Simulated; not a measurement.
## 1T-SnO2 monolayer: dipole of the cell against applied field, fitted and tested on a withheld row

System: 1T-SnO2 monolayer, 2 O and 1 Sn in the cell. Cell as run: a = 3.216, b = 3.216, c = 20.031 Å, angles 90.0, 90.0, 120.0°, 3 atoms. From the study “1T-SnO2 monolayer in a perpendicular field”.

Method: plane-wave DFT, PBE-D3(BJ), built-in PAW; response to a field along the normal, atoms held. Semilocal functionals give gaps that are too small, and excitons are not included. The field series itself is without spin-orbit coupling.

The table, with one value held back:

```csv
applied field (V/Å),dipole of the cell (e·Å)
-0.25,-0.03709
-0.03,-0.00445
0,0.00000
0.03,0.00445
0.15,?
0.25,0.03709
```

Fit the rows given and predict the dipole of the cell at applied field = 0.15 V/Å.

**Law.** In a weak field the induced dipole is proportional to the field, so the points should lie on a straight line whose intercept is the permanent dipole. In symbols, p = c0 + c1 F, with dipole of the cell in e·Å.

**Fit.** Least squares on 5 rows: the means are 0 for F and 0 for the value; the sums about the means are Sxx = 0.1268 and Sxy = 0.018812. So c1 = Sxy/Sxx = 0.14836 and c0 = 0 − c1 × 0 = 0.

```csv
applied field (V/Å),computed,fit,computed − fit
-0.25,-0.03709,-0.037090,0.000000
-0.03,-0.00445,-0.004451,0.000001
0,0.00000,0.000000,0.000000
0.03,0.00445,0.004451,-0.000001
0.25,0.03709,0.037090,0.000000
```

The slope, 0.148 e Å²/V, is the response of the cell; times 14.40 eV Å it is a polarisability volume α of 2.14 Å³. Over the cell's area of 8.954 Å², 4πα/A = 3 Å, which in a slab model is d (1 − 1/ε).

**Prediction.** At applied field = 0.15 V/Å the law predicts 0.022254 e·Å. The computed value is 0.02225 e·Å, within one unit of its last digit of the prediction. The row lies between fitted rows, so this is an interpolation. The miss is of the size of the rounding of the printed values.

Measured cost of this study's runs, whether or not they are used above (PBE-D3(BJ), SnO2, 3 atoms, k-mesh 18×18×1, cutoff 420 eV), all on 2 threads of Arm Neoverse V2, shared host:

| run | runs | wall time |
| --- | --- | --- |
| SCF, bands and DOS | 2 | 21 to 22 s each |
| SCF and bands | 4 | 11 to 12 s each |

[Logs are printed without paths, hosts, clocks, repeated set-up lines and the standing remarks that a program may print on its own settings, such as how far it seeks lower states.]

[Hosts, paths, dates, database ids (printed as entryN), source tags and the programs' standing remarks are cut or masked in the printed files.]

[Maps of the electrostatic potential energy from the program leave out the sawtooth potential of an applied field or a dipole correction, so their vacuum need not be flat; planar profiles and work functions include it.]
